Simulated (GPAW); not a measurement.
```json
{"subject": "Ballistic transport through an Ir chain with two Pt atoms in line, from relaxation to T(E)", "lattice_ang": [[9.0, 0.0, 0.0], [0.0, 9.0, 0.0], [0.0, 0.0, 41.5856]], "atoms": [["Ir", 0.5, 0.5, 0.0277], ["Ir", 0.5, 0.5, 0.083], ["Ir", 0.5, 0.5, 0.1383], ["Ir", 0.5, 0.5, 0.1936], ["Ir", 0.5, 0.5, 0.2489], ["Ir", 0.5, 0.5, 0.3042], ["Ir", 0.5, 0.5, 0.3595], ["Ir", 0.5, 0.5, 0.414], ["Pt", 0.5, 0.5, 0.4706], ["Pt", 0.5, 0.5, 0.5294], ["Ir", 0.5, 0.5, 0.586], ["Ir", 0.5, 0.5, 0.6405], ["Ir", 0.5, 0.5, 0.6958], ["Ir", 0.5, 0.5, 0.7511], ["Ir", 0.5, 0.5, 0.8064], ["Ir", 0.5, 0.5, 0.8617], ["Ir", 0.5, 0.5, 0.917], ["Ir", 0.5, 0.5, 0.9723]], "method": "GPAW LCAO, PAW setups; Landauer transmission from Green's functions with principal layers (ASE), zero bias (and 2 further levels or steps)", "program": "GPAW 26.7.0", "settings_of_one_run": "DZP basis, PBE, grid spacing 0.2 Å, smearing width 0.1 eV, energies (-2, 2, 0.025) eV, broadening 0.0001 eV, 1×1×2 SCF mesh, 10 k-points along the leads, period 11.5 Å, temperature 300 K, bias (0.1, 0.2, 0.5, 1, 1.5, 2) V", "cost": "7 runs, 41 min in all on 1 thread of Arm Neoverse V1, shared host (the runs of this entry)", "notes": "The leads kept an estimated spacing and the cell its length, so the junction may be under some tension or compression. The geometry comes from the orbital basis, which tends to overbind, and kept the symmetry of the start, so a structure of lower symmetry may lie lower. The run had no spin polarisation, so a magnetic state, which chains and small molecules with open shells often have, wasn’t tested. Spin-orbit coupling is left out, which matters for the heavy atoms here. The currents use the zero-bias T(E) throughout, which holds only while the bias is small against the distance to the nearest feature.", "results": {"conductance": "3.19 G₀", "transmission_at_the_fermi_level_mean_of_the_spins": "3.20"}}
```

[Logs are printed without paths, hosts, clocks, repeated set-up lines and the standing remarks that a program may print on its own settings, such as how far it seeks lower states.]

[Hosts, paths, dates, database ids (printed as entryN), source tags and the programs' standing remarks are cut or masked in the printed files.]
